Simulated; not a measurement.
# honeycomb BeO on Os(0001): work function and capacitance, part 3 of 3

Aim: how a film of honeycomb BeO changes the work function of Os(0001), and how thick it looks to a field.

Plane-wave DFT, PBEsol-D3(BJ), built-in PAW.

So far, work function, upper face (eV): step 2 (the bare metal) 5.51; step 3 (6 atoms, units 1) 4.99; step 10 (8 atoms, units 2) 5.28; step 15 (10 atoms, units 3) 4.95.

## 18. Relaxing in the field, 10 atoms, units 3, field 0.1 V/Å

Contents of input.yaml:

```yaml
crystal:
  lattice:
    - [2.68, 0.0, 0.0]
    - [-1.34, 2.3209480821, 0.0]
    - [0.0, 0.0, 33.5056653321]
  atoms:
    - { symbol: Os, position: [0.3333333333, 0.6666666667, 0.2686112904] }
    - { symbol: Os, position: [0.0, 0.0, 0.33432819] }
    - { symbol: Os, position: [0.3333333333, 0.6666666667, 0.3986495868] }
    - { symbol: Os, position: [0.0, 0.0, 0.4612843434] }
    - { symbol: O, position: [0.3333333333, 0.6666666667, 0.5609411946] }
    - { symbol: Be, position: [0.0, 0.0, 0.5605076416] }
    - { symbol: O, position: [0.6666666667, 0.3333333333, 0.6432084598] }
    - { symbol: Be, position: [0.3333333333, 0.6666666667, 0.6431262122] }
    - { symbol: O, position: [0.3333333333, 0.6666666667, 0.7271418953] }
    - { symbol: Be, position: [0.0, 0.0, 0.726764189] }
kpoints:
  mp_grid: { grid: [18, 18, 1] }
hamiltonian:
  xc: pbesol
  dispersion: d3bj
scf:
  occupations: { method: fermi_dirac, width: 0.1 }
  convergence: { dr2_threshold: 1.0e-10 }
efield:
  axis: 3
  dipole_correction: true
  ramp_position: 0.9554
  ramp_width: 0.0703
  amplitude: 0.1
relax:
  f_tol: 0.001
  max_steps: 60
  constraints: [{ sites: [0, 1] }]
output:
  write_potential: true
  write_density: true
  volumetric_format: npy
```

Command:

```bash
> dft run input.yaml --threads 4 --pin off --max-ram 12288MiB --backend cpu --events-out ev --progress --plain --runs-dir out
```

Wall time 58 s (4 threads of Arm Neoverse V1, shared host); peak memory 0.71 GiB; 3.8 min of CPU time.

The relaxation took 4 steps and lowered the energy by 3.1e-4 eV; the largest force on the free atoms ends at 4.8e-4 eV/Å.

The dipole is 0.0808 e·Å.

## 19. Field on, atoms free, 10 atoms, units 3, field -0.1 V/Å

input.yaml: that of step 18 with these lines changed.

```diff
@@ -29,3 +29,3 @@
   ramp_width: 0.0703
-  amplitude: 0.1
+  amplitude: -0.1
 relax:
```

Elapsed: 62 s, on 4 threads; peak memory 0.72 GiB.

The relaxation took 5 steps and lowered the energy by 3.1e-4 eV; the largest force on the free atoms ends at 9.0e-5 eV/Å.

The dipole is -0.0394 e·Å.

## 20. Work function against thickness

This step: plane-wave DFT, PBEsol-D3(BJ), built-in PAW; work function against the film's thickness.

The runs are now put side by side.

Table of work function, upper face by units of the film:

```csv
units of the film,"work function, upper face (eV)"
0.00,5.51
1.00,4.99
2.00,5.28
3.00,4.95
```

The dipole along the normal by units of the film:

```csv
units of the film,dipole along the normal (e·Å)
0.00,0.00163
1.00,0.0194
2.00,0.00966
3.00,0.0207
```

## 21. Varying the input

This step: plane-wave DFT, PBEsol-D3(BJ), built-in PAW.

System of this step: 1 unit of honeycomb BeO on Os(0001). The cell holds 6 atoms: 4 Os, 1 O and 1 Be. Cell: a = 2.680 Å, b = 2.680 Å, c = 27.706 Å, α = 90.0°, β = 90.0°, γ = 120.0°. Regions: metal, 4 atoms (4 Os); film, 2 atoms (1 O and 1 Be). Vacuum lies along c.

An input spoilt on purpose, to show how the run answers: it repeats the earlier run at 0.1 V/Å, 1 unit with efield.amplitude from 0.1 to 0 and efield.dipole_correction from true to false, and scf.max_iter set to 100.

Contents of input.yaml:

```yaml
crystal:
  lattice:
    - [2.68, 0.0, 0.0]
    - [-1.34, 2.3209480821, 0.0]
    - [0.0, 0.0, 27.7056653321]
  atoms:
    - { symbol: Os, position: [0.3333333333, 0.6666666667, 0.3248433088] }
    - { symbol: Os, position: [0.0, 0.0, 0.4043176119] }
    - { symbol: Os, position: [0.3333333333, 0.6666666667, 0.4821146448] }
    - { symbol: Os, position: [0.0, 0.0, 0.5578886163] }
    - { symbol: O, position: [0.3333333333, 0.6666666667, 0.6806512363] }
    - { symbol: Be, position: [0.0, 0.0, 0.6797396654] }
kpoints:
  mp_grid: { grid: [18, 18, 1] }
hamiltonian:
  xc: pbesol
  dispersion: d3bj
scf:
  occupations: { method: fermi_dirac, width: 0.1 }
  convergence: { dr2_threshold: 1.0e-10 }
  max_iter: 100
efield:
  axis: 3
  dipole_correction: false
  ramp_position: 0.9562
  ramp_width: 0.0748
  amplitude: 0
output:
  write_potential: true
  write_density: true
  volumetric_format: npy
```

The job ended after 0.03 s (4 threads; peak memory 0.03 GiB).

The input was rejected at the start.

The program's message: “Error: invalid value for `efield.amplitude`: is zero with dipole_correction: false — the section would apply nothing; set a non-zero amplitude, enable dipole_correction, or remove the block”

The fault put into the input: a field block that applies nothing.

## 22. The same run with other settings

Another changed input: it repeats the earlier run at 0.1 V/Å, 1 unit with scf.n_extra_bands to 16 and crystal.symmetry to detect: false.

input.yaml: that of step 21 with these lines changed.

```diff
@@ -12,2 +12,3 @@
     - { symbol: Be, position: [0.0, 0.0, 0.6797396654] }
+  symmetry: { detect: false }
 kpoints:
@@ -20,9 +21,9 @@
   convergence: { dr2_threshold: 1.0e-10 }
-  max_iter: 100
+  n_extra_bands: 16
 efield:
   axis: 3
-  dipole_correction: false
+  dipole_correction: true
   ramp_position: 0.9562
   ramp_width: 0.0748
-  amplitude: 0
+  amplitude: 0.1
 output:
```

The job ended after 73 s (4 threads; peak memory 1.6 GiB).

This step gave:

| Property | Result |
| --- | --- |
| energy at zero smearing | -45657.6050 eV |
| dipole along the normal | 0.06058 e·Å |

```csv
quantity,this run,earlier run,difference
dipole along the normal (e·Å),0.06058,0.06058,2.7e-7
```

The dipole moves by under 0.5 % or 5e-5 e·Å.

## 23. Results

* work function of the strained metal: 5.51 eV
* work function with 1 unit: 4.99 eV
* work function with 2 units: 5.28 eV
* work function with 3 units: 4.95 eV
* vacuum-equivalent thickness, 1 units, atoms held: -0.393 Å
* vacuum-equivalent thickness, 1 units, atoms relaxed: -0.872 Å

The thickest film changes the work function by -0.56 eV, to 4.95 eV; no ε of the film was obtained. The change has not levelled off over these thicknesses. A fall is what compression of the metal's electron tail, or electrons passing from film to metal, would give. In some field runs the program warns of electrons in the vacuum, so the response of those films is left out. Film thickness counts from the metal's top layer to the film's top atom, and the fit includes the thinnest film, which has no interior. The metal is strained by -2.2 % against its tabulated lattice to fit the film, and one registry was run.

[Logs are printed without paths, hosts, clocks, repeated set-up lines and the standing remarks that a program may print on its own settings, such as how far it seeks lower states.]

[Hosts, paths, dates, database ids (printed as entryN), source tags and the programs' standing remarks are cut or masked in the printed files.]

[Maps of the electrostatic potential energy from the program leave out the sawtooth potential of an applied field or a dipole correction, so their vacuum need not be flat; planar profiles and work functions include it.]
